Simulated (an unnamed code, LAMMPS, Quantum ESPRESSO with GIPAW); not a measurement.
# P8Zn4O24: from melt to NMR spectrum

Which local units give which NMR lines? A small periodic model is made and every site computed. The system is a phosphate glass of 36 atoms, P8Zn4O24.

### 1. Melt and quench

A disordered network takes many picoseconds of dynamics to form, which is cheap only with a classical potential.

4 P2O5 and 4 ZnO are placed at random in a cube, melted at 2600 K and cooled at 10 K/ps under a pair potential with partial charges, then annealed from 600 K and put through a short minimisation. The parameters are a working set for making starting structures, not a validated force field for this composition.

glass.data

```
glass

36 atoms
3 atom types

0 7.8944 xlo xhi
0 7.8944 ylo yhi
0 7.8944 zlo zhi

Masses

1 30.974 # P
2 65.380 # Zn
3 15.999 # O

Atoms # charge

1 1 3.0000 0.7499 4.2299 7.2446
2 1 3.0000 7.7481 6.7010 5.8904
3 1 3.0000 3.2322 4.4597 0.6624
4 1 3.0000 5.1069 2.0616 6.8961
5 1 3.0000 6.6933 5.6033 0.5507
6 1 3.0000 0.9048 1.3374 7.6761
7 1 3.0000 7.0321 0.8664 0.1986
8 1 3.0000 2.5567 3.2214 2.0759
9 2 1.2000 0.9062 0.7036 3.3094
10 2 1.2000 6.1778 5.6442 3.1308
11 2 1.2000 4.6182 7.2451 6.3108
12 2 1.2000 5.6185 6.3444 4.8161
13 3 -1.2000 2.8389 3.4936 6.2092
14 3 -1.2000 7.4785 6.9222 2.7020
15 3 -1.2000 3.9564 6.2211 7.6171
16 3 -1.2000 4.6908 6.6600 1.7896
17 3 -1.2000 7.7315 3.4089 4.7394
18 3 -1.2000 1.2583 4.5819 1.3697
19 3 -1.2000 1.6444 0.2253 5.2544
20 3 -1.2000 3.9281 2.7839 4.6374
21 3 -1.2000 3.6330 0.5228 4.0758
22 3 -1.2000 7.8228 0.8477 5.8787
23 3 -1.2000 5.4980 3.5529 1.0931
24 3 -1.2000 2.7237 6.7972 2.8468
[... 9 lines left out ...]
34 3 -1.2000 7.0492 3.2426 7.3189
35 3 -1.2000 1.2220 6.7541 4.0489
36 3 -1.2000 4.0750 1.0743 2.3362
```

in.glass

```
units metal
atom_style charge
boundary p p p
read_data glass.data
pair_style hybrid/overlay coul/dsf 0.25 8.0 pedone 5.5
pair_coeff * * coul/dsf
pair_coeff 1 1 pedone 0 1 1 20 # P-P
pair_coeff 1 2 pedone 0 1 1 20 # P-Zn
pair_coeff 1 3 pedone 0.831326 2.585833 1.80079 1 # P-O
pair_coeff 2 2 pedone 0 1 1 20 # Zn-Zn
pair_coeff 2 3 pedone 0.001221 3.150679 2.85185 1 # Zn-O
pair_coeff 3 3 pedone 0.042395 1.379316 3.618701 22 # O-O
neigh_modify every 1 delay 0 check yes one 4000
minimize 1e-6 1e-6 300 3000
reset_timestep 0
timestep 0.001
velocity all create 2600 112 mom yes rot yes
thermo_style custom step temp pe press vol density
thermo 5000
fix 1 all nvt temp 2600 2600 0.1
run 20000
unfix 1
timestep 0.002
thermo 9583
dump 1 all custom 23000 quench.dump id type xs ys zs
dump_modify 1 sort id
fix 2 all nvt temp 2600 300 0.1
run 115000
unfix 2
undump 1
thermo 2500
fix 3 all npt temp 600 300 0.1 iso 1.0 1.0 1.0
run 15000
unfix 3
fix 4 all box/relax iso 0.0
minimize 1e-10 1e-8 2000 20000
write_dump all custom final.dump id type xs ys zs modify sort id
```

On the command line:

```
lmp -in in.glass -log none -nocite
```

Numbers of over 12 decimals in the logs are rounded to 6 here.

Log:

```text
LAMMPS
  orthogonal box = (0 0 0) to (7.8944 7.8944 7.8944)
  36 atoms
   Step          Temp          E_pair         E_mol          TotEng         Press
         0   0             -189.02178      0             -189.02178      409289
       125   0             -704.5527       0             -704.5527      -7616.5325
125 steps with 36 atoms
Minimization stats:
  Stopping criterion = linesearch alpha is zero
  Energy initial, next-to-last, final =
     -189.021776366236  -704.552700465357  -704.552700465357
   Step          Temp          PotEng         Press          Volume        Density
         0   2600          -704.5527       17920.342      491.99126      3.0149713
      5000   2719.573      -695.85349     -36739.675      491.99126      3.0149713
     10000   2689.9224     -693.26035      38731.099      491.99126      3.0149713
     15000   2842.1433     -692.97893      10851.603      491.99126      3.0149713
     20000   2271.9855     -696.643       -32861.028      491.99126      3.0149713
20000 steps with 36 atoms
   Step          Temp          PotEng         Press          Volume        Density
     20000   2271.9855     -696.643       -32861.028      491.99126      3.0149713
     28749   2125.1711     -696.97239     -10573.184      491.99126      3.0149713
     38332   2168.6479     -697.18736      20421.085      491.99126      3.0149713
     47915   2079.586      -693.6168       73438.626      491.99126      3.0149713
     57498   2003.7279     -700.14386     -460.27141      491.99126      3.0149713
     67081   1424.3114     -699.44614     -36634.235      491.99126      3.0149713
     76664   1505.1568     -701.71683     -43729.881      491.99126      3.0149713
     86247   1276.2457     -701.33772     -11134.253      491.99126      3.0149713
     95830   1020.2194     -703.92902     -13900.156      491.99126      3.0149713
    105413   979.2212      -704.75664     -26884.177      491.99126      3.0149713
    114996   923.3832      -705.64348      3267.058       491.99126      3.0149713
    124579   456.62076     -706.27857     -30545.06       491.99126      3.0149713
    134162   335.0167      -707.47368     -33161.809      491.99126      3.0149713
    135000   260.43005     -707.47331     -12930.013      491.99126      3.0149713
115000 steps with 36 atoms
   Step          Temp          PotEng         Press          Volume        Density
    135000   260.43005     -707.47331     -12930.013      491.99126      3.0149713
    137500   534.2522      -706.34788     -393.28473      460.58826      3.2205325
    140000   525.08662     -707.26196      2863.7313      453.86338      3.2682511
    142500   400.48092     -707.52291      32192.518      457.44079      3.2426918
    145000   439.78171     -707.56322      20589.081      448.67822      3.3060207
    147500   282.54047     -707.95156      21993.032      453.08283      3.2738815
    150000   308.86608     -708.25313      18087.318      447.83064      3.3122778
15000 steps with 36 atoms
WARNING: Energy due to 1 extra global DOFs will be included in minimizer energies
   Step          Temp          PotEng         Press          Volume        Density
    150000   308.86608     -708.25313      18087.318      447.83064      3.3122778
    150012   308.86608     -708.25917      15387.947      448.26468      3.3090706
12 steps with 36 atoms
Minimization stats:
  Stopping criterion = energy tolerance
  Energy initial, next-to-last, final =
     -708.253128324475  -708.259173802648  -708.259173859318
```

### 2. Relaxation by DFT

NMR parameters follow bond lengths and angles closely, so the start is relaxed by DFT first. The volume is held at that of the quench.

This step: DFT, PBE, plane-wave PAW, default files, scalar-relativistic, relaxation (unnamed code).

input.yaml

```yaml
crystal:
  lattice:
    - [7.6532313482, 0.0, 0.0]
    - [0.0, 7.6532313482, 0.0]
    - [0.0, 0.0, 7.6532313482]
  atoms:
    - { symbol: P, position: [0.256473, 0.801899, 0.567729] }
    - { symbol: P, position: [0.42811, 0.681919, 0.915898] }
    - { symbol: P, position: [0.651919, 0.002622, 0.009217] }
    - { symbol: P, position: [0.006703, 0.375855, 0.821173] }
    - { symbol: P, position: [0.847431, 0.853746, 0.573109] }
    - { symbol: P, position: [0.604553, 0.338776, 0.781521] }
    - { symbol: P, position: [0.143783, 0.155738, 0.124295] }
    - { symbol: P, position: [0.784144, 0.577754, 0.283261] }
    - { symbol: Zn, position: [0.335169, 0.493937, 0.266842] }
    - { symbol: Zn, position: [0.50123, 0.155888, 0.393829] }
    - { symbol: Zn, position: [0.950304, 0.212178, 0.480467] }
    - { symbol: Zn, position: [0.028577, 0.751345, 0.980293] }
    - { symbol: O, position: [0.336728, 0.747194, 0.748274] }
    - { symbol: O, position: [0.507992, 0.496148, 0.873176] }
    - { symbol: O, position: [0.61532, 0.074807, 0.186155] }
    - { symbol: O, position: [0.552395, 0.82549, 0.977427] }
    - { symbol: O, position: [0.254649, 0.653526, 0.441314] }
    - { symbol: O, position: [0.596216, 0.529717, 0.265385] }
    - { symbol: O, position: [0.29188, 0.644206, 0.051081] }
    - { symbol: O, position: [0.889687, 0.44188, 0.38598] }
    - { symbol: O, position: [0.545888, 0.321431, 0.596242] }
    - { symbol: O, position: [0.294625, 0.257745, 0.207514] }
    - { symbol: O, position: [0.021382, 0.096727, 0.267504] }
    - { symbol: O, position: [0.839615, 0.962491, 0.976735] }
    - { symbol: O, position: [0.366156, 0.952006, 0.495848] }
    - { symbol: O, position: [0.06047, 0.560868, 0.805767] }
    - { symbol: O, position: [0.201264, 0.00384, 0.018601] }
    - { symbol: O, position: [0.86258, 0.607768, 0.107725] }
    - { symbol: O, position: [0.805984, 0.354287, 0.79195] }
    - { symbol: O, position: [0.092718, 0.265598, 0.687199] }
    - { symbol: O, position: [0.589341, 0.159911, 0.88765] }
    - { symbol: O, position: [0.789375, 0.039964, 0.557311] }
    - { symbol: O, position: [0.055562, 0.295305, 0.003539] }
    - { symbol: O, position: [0.054703, 0.859134, 0.598163] }
    - { symbol: O, position: [0.746528, 0.747136, 0.694064] }
    - { symbol: O, position: [0.815651, 0.749418, 0.393216] }
  symmetry: { detect: false }
kpoints:
  mp_grid: { grid: [1, 1, 1] }
scf:
  occupations: { method: fermi_dirac, width: 0.05 }
hamiltonian:
  xc: pbe
output:
  forces: true
  stress: true
relax:
  f_tol: 0.04
  max_steps: 100
  escape_saddle: false
```

On the command line:

```
dft run input.yaml --threads 4 --pin off --max-ram 8192MiB --backend cpu --events-out ev --progress --plain --runs-dir out
```

Log:

```text
Warning: output.stress: scf.convergence.dr2_threshold = 1e-7 eV (the SCF's general default) is looser than the 3.6e-9 eV advised for a printed stress (1e-10 eV for each atom of the cell: 36). What an SCF threshold leaves in a stress goes as its square root, and in the free energy as the threshold itself, and one threshold admits the most on a small cell: [figures from the program's tests cut] Every solve of this run  [...]
Engine: dft, aarch64-unknown-linux-gnu
Pseudopotentials: kind: paw
Pseudopotential: P, paw, valence charge 5, recommended cutoff 420 eV (normal), P.paw
Pseudopotential: Zn, paw, valence charge 12, recommended cutoff 420 eV (normal), Zn.paw
Pseudopotential: O, paw, valence charge 6, recommended cutoff 420 eV (normal), O.paw
Functional definition: PBE
  parameter kappa = 0.804
  parameter beta = 0.066725
  exchange = pbe_x(kappa = kappa, mu = beta*pi^2/3)
  correlation = pbe_c(beta = beta)
Crystal: 36 atoms, lattice volume = 448.265 Å³
Basis set: ecut = 420 eV, 8733 PW (Γ), exchange–correlation on 108×108×108 points (8 copies of the dense FFT grid, shifted against one another)
Bands: 152, of which v1, the nominal top of the filled ones, is band 116 counted from 1 (115 counted from 0)
Symmetry: 1 space group operations
k-points: 1
Non-local potential: P, projectors of the file, l = 0: 2, l = 1: 2, l = 2: 2
Non-local potential: Zn, projectors of the file, l = 0: 2, l = 1: 2, l = 2: 3, l = 3: 1
Non-local potential: O, projectors of the file, l = 0: 2, l = 1: 2, l = 2: 1
PAW form: soft (Blöchl's): semilocal exchange-correlation on the pseudo side does not see the compensation charge
PAW one-centre angular grid: P, 110 points (default); XC on 64 Gauss nodes
PAW one-centre angular grid: Zn, 590 points (default); XC on 64 Gauss nodes
PAW one-centre angular grid: O, 110 points (default); XC on 64 Gauss nodes
Initial density: superposition of atomic densities (neutral atoms: chi_scale 0, normalization atom), corrected by the library's trained network
Initial wavefunctions: pseudopotential atomic-orbital guess
Functional: x = pbe(κ = 0.804, μ = 0.219515), c = pbe(β = 0.066725)
SCF iter   1: F=—  HF=-32945.708672 eV  |F-HF|=—  |Δ(HF+E_count)|=         —  Δρ=4.59e-3  dr2=1.41e-1  ethr=1.77e-3  ⟨swp⟩=7.0  Hψ=793  notcnv=0  defer=22
preconditioner: auto → Resta (q_TF=auto, 2.445 Å⁻¹)  ε∞=3.9  [insulator: Δε(μ)=2.704 eV  Ē_g=15.695 eV  σ=0.050 eV  W_gap=1.00  n_scr=92 (ndim 8)  ℏωp=26.7 eV  f_vac=0.134  D(μ)=0.00/eV (n_scr^D=0)  ε∞_Penn≈3.9]
SCF iter   2: F=—  HF=-32945.682036 eV  |F-HF|=—  |Δ(HF+E_count)|=   2.66e-2  Δρ=2.26e-3  dr2=3.38e-2  ethr=6.08e-5  ⟨swp⟩=2.0  Hψ=277  notcnv=0  defer=29
SCF iter   3: F=—  HF=-32945.674451 eV  |F-HF|=—  |Δ(HF+E_count)|=   7.58e-3  Δρ=9.66e-4  dr2=1.03e-2  ethr=1.46e-5  ⟨swp⟩=3.0  Hψ=271  notcnv=0  defer=29
SCF iter   4: F=—  HF=-32945.671226 eV  |F-HF|=—  |Δ(HF+E_count)|=   3.23e-3  Δρ=4.70e-4  dr2=9.76e-4  ethr=4.44e-6  ⟨swp⟩=2.0  Hψ=207  notcnv=0  defer=29
SCF iter   5: F=—  HF=-32945.671108 eV  |F-HF|=—  |Δ(HF+E_count)|=   1.18e-4  Δρ=2.45e-4  dr2=2.28e-4  ethr=4.21e-7  ⟨swp⟩=2.0  Hψ=237  notcnv=0  defer=29
SCF iter   6: F=-32945.671076 eV  HF=-32945.671084 eV  |F-HF|=8.05e-6  |Δ(HF+E_count)|=   2.44e-5  Δρ=9.26e-5  dr2=3.09e-5  ethr=1.72e-8  ⟨swp⟩=3.0  Hψ=656  notcnv=0
SCF 1 converged in 6 iterations: F = -32945.671076 eV  dr2 = 3.09e-5
[... from here on, the SCF cycles and remarks between the steps are left out, and one step in 2 is shown ...]
relax step   1: F+E_penalty+E_count = -32945.67107560 eV  Δ(F+E_penalty+E_count) = +0.000e0 eV  max|allowed force component| = 3.871e0 eV/Å  Δτ_max = 0.0000 Å  (6 SCF iters, dr2 threshold 4.00e-5 eV, accepted)
[...]
relax step  14: F+E_penalty+E_count = -32948.37495463 eV  Δ(F+E_penalty+E_count) = -8.342e-3 eV  max|allowed force component| = 3.496e-2 eV/Å  Δτ_max = 0.0503 Å  (9 SCF iters, accepted)
SCF converged after 9 iterations
Free energy (F): -32948.374955 eV
Harris-Foulkes:  -32948.374955 eV  (|F-HF|=1.76e-8)
Internal energy: -32948.374955 eV  (E = F + TS)
E sigma→0 (E₀):  -32948.374955 eV
Fermi energy:    5.737301 eV
--- Per-component energies (eV) ---
  E_band       = -758.160922
  E_kinetic    = 5398.706402
  E_local      = -19475.133485  (includes V_loc(G=0)·N_el)
  E_nonlocal   = 3881.705021
  E_hartree    = 7481.158622
  E_xc         = -2815.417515
  E_vxc        = -2959.253160  (∫ρ·V_xc dr)
  E_paw        = -15699.702438  (= ΣΔE_a)
  E_vpaw       = -2566.559912  (= ΣTr[D̂ρ^β])
  E_aug_tail   = 0.058724  (compensation charges beyond the density's cutoff)
  E_ewald      = -11719.750286
  E_smearing   = -0.000000  (= −TS)
  E_closure    = -0.000000  (closes the sum)
  Σ components = -32948.374955   (vs F -32948.374955, Δ=0.00e0)
--- Forces (eV/Å), atoms counted from 1 ---
  atom   1  P      0.00151053    -0.00780394     0.01220540
  atom   2  P     -0.02848737     0.03253595    -0.01659583
  atom   3  P     -0.01757083    -0.00064840    -0.00904617
  atom   4  P     -0.00252109     0.01538313    -0.01773618
  atom   5  P      0.00130960     0.01927798     0.00363003
  atom   6  P      0.00673628    -0.01432643    -0.00084719
  atom   7  P     -0.00551843     0.01110822    -0.01145832
  atom   8  P      0.01098392    -0.01497568     0.01119200
  atom   9  Zn     0.00120278     0.00188943    -0.00008516
  atom  10  Zn     0.02436206     0.01377127    -0.00059791
  atom  11  Zn    -0.02693945    -0.00646856     0.01583181
  atom  12  Zn     0.01773527    -0.00533527    -0.01507104
  atom  13  O      0.00010372    -0.03496393    -0.00197922
  atom  14  O      0.01404235     0.00892772     0.02095618
[...]
atom  32  O      0.00927669    -0.00434096    -0.01198144
  atom  33  O      0.01381966    -0.01739971     0.00738401
  atom  34  O     -0.01659811     0.01476963    -0.01328596
  atom  35  O     -0.00866475     0.00382324     0.00533491
  atom  36  O      0.00460586     0.00564392     0.00701809
  max |Σ_I F_I| component: 3.97e-5 eV/Å
--- Stress (GPa, compression-positive) ---
        1.505676      -0.752067      -1.354133
       -0.752069      -3.633669      -0.816603
       -1.354138      -0.816606       2.370315
  P = ⅓ Tr σ = 0.0808 GPa (0.808 kbar)
--- Relaxed structure (14 steps of the walk, 13 accepted, 0 SCFs on fresh bases) ---
  F+E_penalty+E_count = -32948.37495463 eV   max|allowed force component| = 3.496e-2 eV/Å
  atoms:
    - { symbol: P, position: [0.244334, 0.792094, 0.550077] }
    - { symbol: P, position: [0.422450, 0.680203, 0.906632] }
    - { symbol: P, position: [0.652036, 0.00590148, 0.014917] }
    - { symbol: P, position: [0.013238, 0.381967, 0.826138] }
    - { symbol: P, position: [0.852153, 0.840551, 0.564560] }
    - { symbol: P, position: [0.603794, 0.327078, 0.783851] }
    - { symbol: P, position: [0.155882, 0.153994, 0.125526] }
    - { symbol: P, position: [0.784315, 0.588678, 0.283624] }
    - { symbol: Zn, position: [0.357864, 0.500073, 0.266798] }
    - { symbol: Zn, position: [0.550378, 0.083540, 0.444956] }
    - { symbol: Zn, position: [0.968113, 0.230487, 0.468709] }
    - { symbol: Zn, position: [0.016311, 0.786770, 0.994118] }
    - { symbol: O, position: [0.347487, 0.742464, 0.729997] }
    - { symbol: O, position: [0.517285, 0.496721, 0.871581] }
    - { symbol: O, position: [0.614290, 0.043657, 0.201284] }
    - { symbol: O, position: [0.551092, 0.827685, 0.959227] }
    - { symbol: O, position: [0.221639, 0.628583, 0.444565] }
    - { symbol: O, position: [0.585669, 0.604246, 0.287780] }
    - { symbol: O, position: [0.292852, 0.646622, 0.049221] }
    - { symbol: O, position: [0.847012, 0.433203, 0.387757] }
    - { symbol: O, position: [0.534318, 0.300894, 0.603162] }
    - { symbol: O, position: [0.313515, 0.259815, 0.195999] }
    - { symbol: O, position: [0.032127, 0.099388, 0.270783] }
    - { symbol: O, position: [0.834583, 0.984865, 0.950807] }
    - { symbol: O, position: [0.343813, 0.944350, 0.477418] }
    - { symbol: O, position: [0.051460, 0.572356, 0.817550] }
[...]
- { symbol: O, position: [0.789580, 0.033525, 0.549004] }
    - { symbol: O, position: [0.048569, 0.303870, 0.012226] }
    - { symbol: O, position: [0.060285, 0.863577, 0.618312] }
    - { symbol: O, position: [0.752243, 0.726651, 0.682500] }
    - { symbol: O, position: [0.863757, 0.768989, 0.371809] }
```

The job ended after 19 s (4 threads of Arm Neoverse V2, shared host; peak memory 0.55 GiB).

Step by step:

```csv
step,energy less that of the first step (eV),largest force component (eV/Å)
1,0.0000,3.8706
2,-1.0691,2.6452
3,-2.1406,0.8273
4,-2.3834,1.1447
5,-2.4952,0.2285
6,-2.5246,0.1812
7,-2.5632,0.2320
8,-2.5905,0.3184
9,-2.6161,0.2752
10,-2.6235,0.5153
11,-2.6774,0.1940
12,-2.6955,0.1446
13,-2.6871,0.1650
14,-2.7039,0.0350
```

Relaxation step 13 was tried and not accepted.

The atoms that moved most (Å):

```csv
atom,dx,dy,dz,length
Zn10,0.376,-0.554,0.391,0.775
O18,-0.081,0.570,0.171,0.601
O36,0.368,0.150,-0.164,0.430
O20,-0.327,-0.066,0.014,0.334
O17,-0.253,-0.191,0.025,0.318
Zn12,-0.094,0.271,0.106,0.306
O31,-0.262,0.024,0.105,0.283
O15,-0.008,-0.238,0.116,0.265
```

Final coordinates:

```
P Zn O
1.0
     7.65323    0.00000    0.00000
     0.00000    7.65323    0.00000
     0.00000    0.00000    7.65323
P Zn O
8 4 24
Direct
  0.24433 0.79209 0.55008
  0.42245 0.68020 0.90663
  0.65204 0.00590 0.01492
  0.01324 0.38197 0.82614
  0.85215 0.84055 0.56456
  0.60379 0.32708 0.78385
  0.15588 0.15399 0.12553
  0.78431 0.58868 0.28362
  0.35786 0.50007 0.26680
  0.55038 0.08354 0.44496
  0.96811 0.23049 0.46871
  0.01631 0.78677 0.99412
  0.34749 0.74246 0.73000
  0.51729 0.49672 0.87158
  0.61429 0.04366 0.20128
  0.55109 0.82769 0.95923
  0.22164 0.62858 0.44456
  0.58567 0.60425 0.28778
  0.29285 0.64662 0.04922
  0.84701 0.43320 0.38776
  0.53432 0.30089 0.60316
  0.31352 0.25981 0.19600
  0.03213 0.09939 0.27078
  0.83458 0.98486 0.95081
  0.34381 0.94435 0.47742
  0.05146 0.57236 0.81755
  0.19464 0.99687 0.00925
  0.86163 0.61179 0.10208
  0.80006 0.35549 0.80745
  0.09117 0.26828 0.68446
  0.55516 0.16302 0.90133
  0.78958 0.03352 0.54900
  0.04857 0.30387 0.01223
  0.06028 0.86358 0.61831
  0.75224 0.72665 0.68250
  0.86376 0.76899 0.37181
```

[end of part 1 of 3]

[Banner, clock, file and message-heading lines were taken out of the pw.x and gipaw.x logs.]

[Logs are printed without paths, hosts, clocks, repeated set-up lines and the standing remarks that a program may print on its own settings, such as how far it seeks lower states.]

[Hosts, paths, dates, database ids (printed as entryN), source tags and the programs' standing remarks are cut or masked in the printed files.]

[Where a shifted k mesh is named, it is that of the shielding runs; field gradients and relaxations by the unnamed code can have run on the unshifted mesh.]

[This study's Quantum ESPRESSO runs used a patched development version (8.0dev).]
